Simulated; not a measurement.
# NaMgI3 (built on the sites of a database entry of CsMgF3): a soft mode frozen in, part 2 of 3

Wanted: the energy along a soft mode of NaMgI3 (built on the sites of a database entry of CsMgF3) and the structure at the end.

DFT r2SCAN, scalar-relativistic, plane waves, PAW.

So far, highest frequency on the path or at a solved wavevector (cm⁻¹): step 2 (response at finite wavevector) 228. Also lowest frequency on the path (cm⁻¹): step 2 -76.2.

The structure was built from a prototype and need not be the compound's stable phase.

## (6) Relaxation from the frozen mode

Starting from the lowest point found, all atoms and the cell are let go, so that strain and other modes of the same symmetry can join in.

input.yaml reads:

```yaml
crystal:
  lattice:
    - [5.7884207145, 5.7884207145, 0.0]
    - [5.7884207145, 0.0, 5.7884207145]
    - [5.7884207145, 0.0, -5.7884207145]
  atoms:
    - { symbol: Na, position: [-0.0732953062, 0.0732953062, 0.0] }
    - { symbol: Na, position: [0.0732953062, 0.4267046938, 0.5] }
    - { symbol: Mg, position: [0.5, 0.25, 0.75] }
    - { symbol: Mg, position: [0.5, 0.75, 0.25] }
    - { symbol: I, position: [0.4945871805, 0.0054128195, 0.5] }
    - { symbol: I, position: [0.5054128195, 0.4945871805, 0.0] }
    - { symbol: I, position: [0.0, 0.4972935902, -0.0027064098] }
    - { symbol: I, position: [0.0, 0.0027064098, 0.5027064098] }
    - { symbol: I, position: [0.5, 0.0027064098, 0.0027064098] }
    - { symbol: I, position: [0.5, 0.4972935902, 0.4972935902] }
kpoints:
  mp_grid: { grid: [4, 4, 4] }
hamiltonian:
  xc: r2scan
scf:
  occupations: { method: fixed }
output:
  forces: true
  stress: true
  eigenvalues: true
  write_density: true
  write_potential: true
  elf: true
  volumetric_format: npy
relax:
  adjacent_minimum: "off"
  f_tol: 0.002
  max_steps: 120
  cell: { stress_tol: 0.03 }
```

On the command line:

```console
$ dft run input.yaml --threads 8 --pin off --max-ram 14336MiB --backend cpu --events-out ev --progress --plain --runs-dir out
```

Numbers of over 12 decimals in the logs are rounded to 6 here.

Output:

```text
[...]
Crystal: 10 atoms, lattice volume = 387.891 Å³
Basis set: ecut = 500 eV, 9841 PW (Γ), exchange–correlation on 240×240×240 points (64 copies of the dense FFT grid, shifted against one another)
Bands: 84, of which v1, the nominal top of the filled ones, is band 70 counted from 1 (69 counted from 0)
Symmetry: 8 space group operations
[...]
k-points: 18 of 64
[...]
SCF iter   1: F=—  HF=-52009.391387 eV  |F-HF|=—  |Δ(HF+E_count)|=         —  Δρ=4.32e-3  dr2=4.83e-2  dr2_τ=4.73e-3  ethr=1.77e-3  ⟨swp⟩=5.9  Hψ=4771  notcnv=0  defer=203
[...]
SCF iter   6: F=-52009.452294 eV  HF=-52009.452294 eV  |F-HF|=4.01e-8  |Δ(HF+E_count)|=   9.78e-7  Δρ=4.42e-6  dr2=9.00e-8  dr2_τ=2.94e-9  ethr=7.14e-11  ⟨swp⟩=22.4  Hψ=15509  notcnv=0
SCF 1 converged in 6 iterations: F = -52009.452294 eV  dr2 = 9.00e-8
[...]
relax step   1: F+E_penalty+E_count = -52009.45229373 eV  Δ(F+E_penalty+E_count) = +0.000e0 eV  max|allowed force component| = 1.326e-1 eV/Å  Δτ_max = 0.0000 Å  P = +0.139 GPa  Ω = 387.891 Å³  (6 SCF iters, dr2 threshold 1.00e-7 eV, accepted)
Crystal: 10 atoms, lattice volume = 393.089 Å³
Basis set: ecut = 500 eV, 9893 PW (Γ), exchange–correlation on 240×240×240 points (64 copies of the dense FFT grid, shifted against one another)
[...]
iter 1 solved again at ethr=4.93e-5 eV; its pass at ethr=3.10e-3 eV (dr2=6.90e-2 eV) is discarded
[...]
SCF iter   6: F=-52009.491033 eV  HF=-52009.491033 eV  |F-HF|=7.03e-7  |Δ(HF+E_count)|=   3.19e-6  Δρ=1.04e-5  dr2=3.19e-7  dr2_τ=3.25e-8  ethr=7.14e-10  ⟨swp⟩=20.5  Hψ=14545  notcnv=0
SCF 2 converged in 6 iterations: F = -52009.491033 eV  dr2 = 3.19e-7
relax step   2: F+E_penalty+E_count = -52009.49103334 eV  Δ(F+E_penalty+E_count) = -3.874e-2 eV  max|allowed force component| = 1.396e-1 eV/Å  Δτ_max = 0.0910 Å  P = -0.099 GPa  Ω = 393.089 Å³  energy of the carried Pulay correction = -6.013e-4 eV  (6 SCF iters, dr2 threshold 1.00e-6 eV, accepted)
Crystal: 10 atoms, lattice volume = 394.025 Å³
Basis set: ecut = 500 eV, 9949 PW (Γ), exchange–correlation on 240×240×240 points (64 copies of the dense FFT grid, shifted against one another)
[...]
SCF iter   6: F=-52009.585702 eV  HF=-52009.585699 eV  |F-HF|=2.44e-6  |Δ(HF+E_count)|=   8.77e-6  Δρ=1.61e-5  dr2=9.50e-7  dr2_τ=9.30e-8  ethr=7.14e-10  ⟨swp⟩=22.4  Hψ=16328  notcnv=0
SCF 3 converged in 6 iterations: F = -52009.585702 eV  dr2 = 9.50e-7
relax step   3: F+E_penalty+E_count = -52009.58570177 eV  Δ(F+E_penalty+E_count) = -9.467e-2 eV  max|allowed force component| = 1.047e-1 eV/Å  Δτ_max = 0.1954 Å  P = +0.041 GPa  Ω = 394.025 Å³  energy of the carried Pulay correction = -7.088e-4 eV  (6 SCF iters, dr2 threshold 1.00e-6 eV, accepted)
[... from here on, the SCF cycles and remarks between the steps are left out ...]
relax step   4: F+E_penalty+E_count = -52009.68384913 eV  Δ(F+E_penalty+E_count) = -9.815e-2 eV  max|allowed force component| = 1.981e-1 eV/Å  Δτ_max = 0.1953 Å  P = +0.066 GPa  Ω = 396.273 Å³  energy of the carried Pulay correction = -9.658e-4 eV  (6 SCF iters, dr2 threshold 6.85e-7 eV, accepted)
relax step   5: F+E_penalty+E_count = -52009.83215782 eV  Δ(F+E_penalty+E_count) = -1.483e-1 eV  max|allowed force component| = 2.321e-1 eV/Å  Δτ_max = 0.1956 Å  P = -0.032 GPa  Ω = 398.513 Å³  energy of the carried Pulay correction = -1.220e-3 eV  (6 SCF iters, dr2 threshold 1.00e-6 eV, accepted)
relax step   6: F+E_penalty+E_count = -52010.00805742 eV  Δ(F+E_penalty+E_count) = -1.759e-1 eV  max|allowed force component| = 1.922e-1 eV/Å  Δτ_max = 0.1950 Å  P = -0.164 GPa  Ω = 398.612 Å³  energy of the carried Pulay correction = -1.232e-3 eV  (7 SCF iters, dr2 threshold 1.00e-6 eV, accepted)
relax step   7: F+E_penalty+E_count = -52010.13036463 eV  Δ(F+E_penalty+E_count) = -1.223e-1 eV  max|allowed force component| = 1.070e-1 eV/Å  Δτ_max = 0.1948 Å  P = -0.188 GPa  Ω = 395.144 Å³  energy of the carried Pulay correction = -8.369e-4 eV  (7 SCF iters, dr2 threshold 1.00e-6 eV, accepted)
relax step   8: F+E_penalty+E_count = -52010.22151992 eV  Δ(F+E_penalty+E_count) = -9.116e-2 eV  max|allowed force component| = 8.677e-2 eV/Å  Δτ_max = 0.2000 Å  P = +0.146 GPa  Ω = 378.801 Å³  energy of the carried Pulay correction = +1.071e-3 eV  (7 SCF iters, dr2 threshold 7.15e-7 eV, accepted)
relax step   9: F+E_penalty+E_count = -52010.25547190 eV  Δ(F+E_penalty+E_count) = -3.395e-2 eV  max|allowed force component| = 9.893e-2 eV/Å  Δτ_max = 0.1945 Å  P = +0.245 GPa  Ω = 371.577 Å³  energy of the carried Pulay correction = +1.941e-3 eV  (7 SCF iters, dr2 threshold 4.71e-7 eV, accepted)
relax step  10: F+E_penalty+E_count = -52010.32874781 eV  Δ(F+E_penalty+E_count) = -7.328e-2 eV  max|allowed force component| = 1.188e-1 eV/Å  Δτ_max = 0.1997 Å  P = +0.248 GPa  Ω = 365.074 Å³  energy of the carried Pulay correction = +2.738e-3 eV  (7 SCF iters, dr2 threshold 6.35e-7 eV, accepted)
relax step  11: F+E_penalty+E_count = -52010.42166414 eV  Δ(F+E_penalty+E_count) = -9.292e-2 eV  max|allowed force component| = 1.440e-1 eV/Å  Δτ_max = 0.1949 Å  P = +0.169 GPa  Ω = 359.765 Å³  energy of the carried Pulay correction = +3.400e-3 eV  (6 SCF iters, dr2 threshold 8.83e-7 eV, accepted)
relax step  12: F+E_penalty+E_count = -52010.51690723 eV  Δ(F+E_penalty+E_count) = -9.524e-2 eV  max|allowed force component| = 1.276e-1 eV/Å  Δτ_max = 0.1910 Å  P = +0.124 GPa  Ω = 355.072 Å³  energy of the carried Pulay correction = +3.992e-3 eV  (6 SCF iters, dr2 threshold 1.00e-6 eV, accepted)
relax step  13: F+E_penalty+E_count = -52010.57707463 eV  Δ(F+E_penalty+E_count) = -6.017e-2 eV  max|allowed force component| = 6.966e-2 eV/Å  Δτ_max = 0.1941 Å  P = -0.031 GPa  Ω = 353.991 Å³  energy of the carried Pulay correction = +4.129e-3 eV  (6 SCF iters, dr2 threshold 1.00e-6 eV, accepted)
relax step  14: F+E_penalty+E_count = -52010.58275797 eV  Δ(F+E_penalty+E_count) = -5.683e-3 eV  max|allowed force component| = 6.847e-2 eV/Å  Δτ_max = 0.1217 Å  P = +0.025 GPa  Ω = 353.765 Å³  energy of the carried Pulay correction = +4.158e-3 eV  (6 SCF iters, dr2 threshold 3.03e-7 eV, accepted)
relax step  15: F+E_penalty+E_count = -52010.59000050 eV  Δ(F+E_penalty+E_count) = -7.243e-3 eV  max|allowed force component| = 1.306e-2 eV/Å  Δτ_max = 0.0767 Å  P = +0.030 GPa  Ω = 353.399 Å³  energy of the carried Pulay correction = +4.205e-3 eV  (6 SCF iters, dr2 threshold 2.93e-7 eV, accepted)
relax step  16: F+E_penalty+E_count = -52010.59040218 eV  Δ(F+E_penalty+E_count) = -4.017e-4 eV  max|allowed force component| = 2.675e-3 eV/Å  Δτ_max = 0.0147 Å  P = -0.011 GPa  Ω = 354.114 Å³  energy of the carried Pulay correction = +4.114e-3 eV  (6 SCF iters, dr2 threshold 1.71e-8 eV, accepted)
relax step  17: F+E_penalty+E_count = -52010.59047493 eV  Δ(F+E_penalty+E_count) = -7.275e-5 eV  max|allowed force component| = 4.952e-4 eV/Å  Δτ_max = 0.0021 Å  P = +0.000 GPa  Ω = 353.915 Å³  energy of the carried Pulay correction = +4.139e-3 eV  (5 SCF iters, dr2 threshold 2.65e-9 eV, accepted)
[...]
SCF iter   5: F=-52010.587282 eV  HF=-52010.587282 eV  |F-HF|=1.46e-11  |Δ(HF+E_count)|=  3.64e-10  Δρ=1.09e-7  dr2=1.69e-11  dr2_τ=2.15e-12  ethr=1.00e-12  ⟨swp⟩=20.6  Hψ=11789  notcnv=0
SCF 18 converged in 5 iterations: F = -52010.587282 eV  dr2 = 1.69e-11
relax step  18: F+E_penalty+E_count = -52010.58728210 eV  Δ(F+E_penalty+E_count) = +3.193e-3 eV  max|allowed force component| = 4.845e-4 eV/Å  Δτ_max = 0.0000 Å  P = -0.005 GPa  Ω = 353.915 Å³  stress off target by 9.53e-3 GPa  SCF on the basis re-selected at this cell (its energy is not comparable with the rows above)  (5 SCF iters)
basis re-selected at this cell: Δ(F+E_penalty+E_count) = +3.193e-3 eV, ΔP = -0.006 GPa vs the last step (what re-selecting the basis moved, of the pressure what is left beyond the Pulay correction that the steps carried, after the strain that the cell walked since its last selection, with what the two solves' SCF thresholds leave and, on support functions, any second-order correction that the steps lacked; it is no m [...]
SCF converged after 5 iterations
Free energy (F): -52010.587282 eV
[...]
Internal energy: -52010.587282 eV  (E = F + TS)
E sigma→0 (E₀):  -52010.587282 eV
Fermi energy:    3.815559 eV
[...]
--- Forces (eV/Å), atoms counted from 1 ---
  atom   1  Na     0.00000000    -0.00022529     0.00022529
  atom   2  Na     0.00000000     0.00022529    -0.00022529
  atom   3  Mg     0.00000000    -0.00000000     0.00000000
  atom   4  Mg     0.00000000    -0.00000000     0.00000000
  atom   5  I      0.00000000    -0.00048449     0.00048449
  atom   6  I      0.00000000     0.00048449    -0.00048449
  atom   7  I      0.00027226     0.00000000     0.00000000
  atom   8  I     -0.00027226     0.00000000     0.00000000
  atom   9  I     -0.00027226    -0.00000000     0.00000000
  atom  10  I      0.00027226     0.00000000    -0.00000000
  max |Σ_I F_I| component: 1.08e-19 eV/Å
--- Stress (GPa, compression-positive) ---
       -0.004909      -0.000000       0.000000
       -0.000000      -0.005741       0.003790
        0.000000       0.003790      -0.005741
  P = ⅓ Tr σ = -0.0055 GPa (-0.055 kbar)
--- Band table (eV; the first three rows and the last of 18) ---
  k-point 0: bands = [... 66 lower, 3.2848, 3.6274, 3.6738, 3.7904, 6.8032, 8.3025, 8.4714, 9.2058, ... 10 higher]
  k-point 1: bands = [... 66 lower, 3.2516, 3.4708, 3.4759, 3.6847, 7.2867, 8.6646, 8.8156, 9.4382, ... 10 higher]
  k-point 2: bands = [... 66 lower, 3.2309, 3.2309, 3.5543, 3.5543, 8.1444, 8.1444, 9.3891, 9.3891, ... 10 higher]
  k-point 17: bands = [... 66 lower, 3.1490, 3.1648, 3.2471, 3.7625, 7.3114, 8.3350, 9.0372, 9.5514, ... 10 higher]
--- Relaxed structure (17 steps of the walk, 17 accepted, 1 SCFs on fresh bases) ---
  F+E_penalty+E_count = -52010.58728210 eV   max|allowed force component| = 4.845e-4 eV/Å   (the final SCF, on the basis selected at the relaxed cell)
  cell:  # Å, volume = 353.9148 Å³
    - [5.618106, 5.615264, 0.183028]
    - [5.618106, 0.183028, 5.615264]
    - [5.618106, -0.183028, -5.615264]
  atoms:
    - { symbol: Na, position: [-0.048605, 0.048605, 0.0] }
    - { symbol: Na, position: [0.048605, 0.451395, 0.500000] }
    - { symbol: Mg, position: [0.5, 0.250000, 0.750000] }
    - { symbol: Mg, position: [0.5, 0.750000, 0.250000] }
    - { symbol: I, position: [0.638287, -0.138287, 0.500000] }
    - { symbol: I, position: [0.361713, 0.638287, 5.551115123125783e-17] }
    - { symbol: I, position: [0.0, 0.430668, -0.069332] }
    - { symbol: I, position: [-3.469446951953614e-18, 0.069332, 0.569332] }
    - { symbol: I, position: [0.5, 0.069332, 0.069332] }
    - { symbol: I, position: [0.5, 0.430668, 0.430668] }
```

Run time: 3.6 min. Hardware: 8 threads of Arm Neoverse V2, shared host; peak memory 3.1 GiB.

Relaxation path:

```
step  energy less that of the first step (eV)  largest force component (eV/Å)  pressure (GPa)  volume (Å³)
   1                                   0.0000                          0.1326            0.14       387.89
   2                                  -0.0387                          0.1396           -0.10       393.09
   3                                  -0.1334                          0.1047            0.04       394.03
   4                                  -0.2316                          0.1981            0.07       396.27
   5                                  -0.3799                          0.2321           -0.03       398.51
   6                                  -0.5558                          0.1922           -0.16       398.61
   7                                  -0.6781                          0.1070           -0.19       395.14
   8                                  -0.7692                          0.0868            0.15       378.80
   9                                  -0.8032                          0.0989            0.24       371.58
  10                                  -0.8765                          0.1188            0.25       365.07
  11                                  -0.9694                          0.1440            0.17       359.77
  12                                  -1.0646                          0.1276            0.12       355.07
  13                                  -1.1248                          0.0697           -0.03       353.99
  14                                  -1.1305                          0.0685            0.03       353.76
  15                                  -1.1377                          0.0131            0.03       353.40
  16                                  -1.1381                          0.0027           -0.01       354.11
  17                                  -1.1382                          0.0005            0.00       353.91
 18*                                  -1.1350                          0.0005           -0.01       353.91
```

Relaxation steps marked * repeat the geometry before them on a plane-wave basis chosen anew for their cell, so energy and pressure can jump there.

Forces are held to the 8 operations that the run works with; a distortion that breaks them can't arise in this run.

```
conventional cell, symmetrised  before   after  change
                         a (Å)   8.186   8.200  +0.2 %
                         b (Å)  11.577  11.236  -2.9 %
                         c (Å)   8.186   7.682  -6.2 %
              volume (Å³/atom)   38.79   35.39  -8.8 %
```

The atoms that moved most (Å, as changes of fractional coordinates times the final cell):

```
atom      dx      dy      dz  length
  I6   0.000  -0.781   0.781   1.104
  I5   0.000   0.781  -0.781   1.104
  I9   0.749   0.000   0.000   0.749
  I8   0.749   0.000   0.000   0.749
  I7  -0.749   0.000   0.000   0.749
 I10  -0.749   0.000   0.000   0.749
 Na2   0.000  -0.134   0.134   0.190
 Na1   0.000   0.134  -0.134   0.190
```

Final coordinates:

```
Na Mg I
1.0
     5.61811    5.61526    0.18303
     5.61811    0.18303    5.61526
     5.61811   -0.18303   -5.61526
Na Mg I
2 2 6
Direct
  0.95139 0.04861 0.00000
  0.04861 0.45139 0.50000
  0.50000 0.25000 0.75000
  0.50000 0.75000 0.25000
  0.63829 0.86171 0.50000
  0.36171 0.63829 0.00000
  0.00000 0.43067 0.93067
  0.00000 0.06933 0.56933
  0.50000 0.06933 0.06933
  0.50000 0.43067 0.43067
```

Numbers from this step:

| Quantity | Value |
| --- | --- |
| pressure | -0.005464 GPa |
| gap on the k-mesh | 2.988 eV |
| volume per atom | 35.39 Å³ |

(Part 2 of 3 ends here.)

[Logs are printed without paths, hosts, clocks, repeated set-up lines and the standing remarks that a program may print on its own settings, such as how far it seeks lower states.]

[Hosts, paths, dates, database ids (printed as entryN), source tags and the programs' standing remarks are cut or masked in the printed files.]
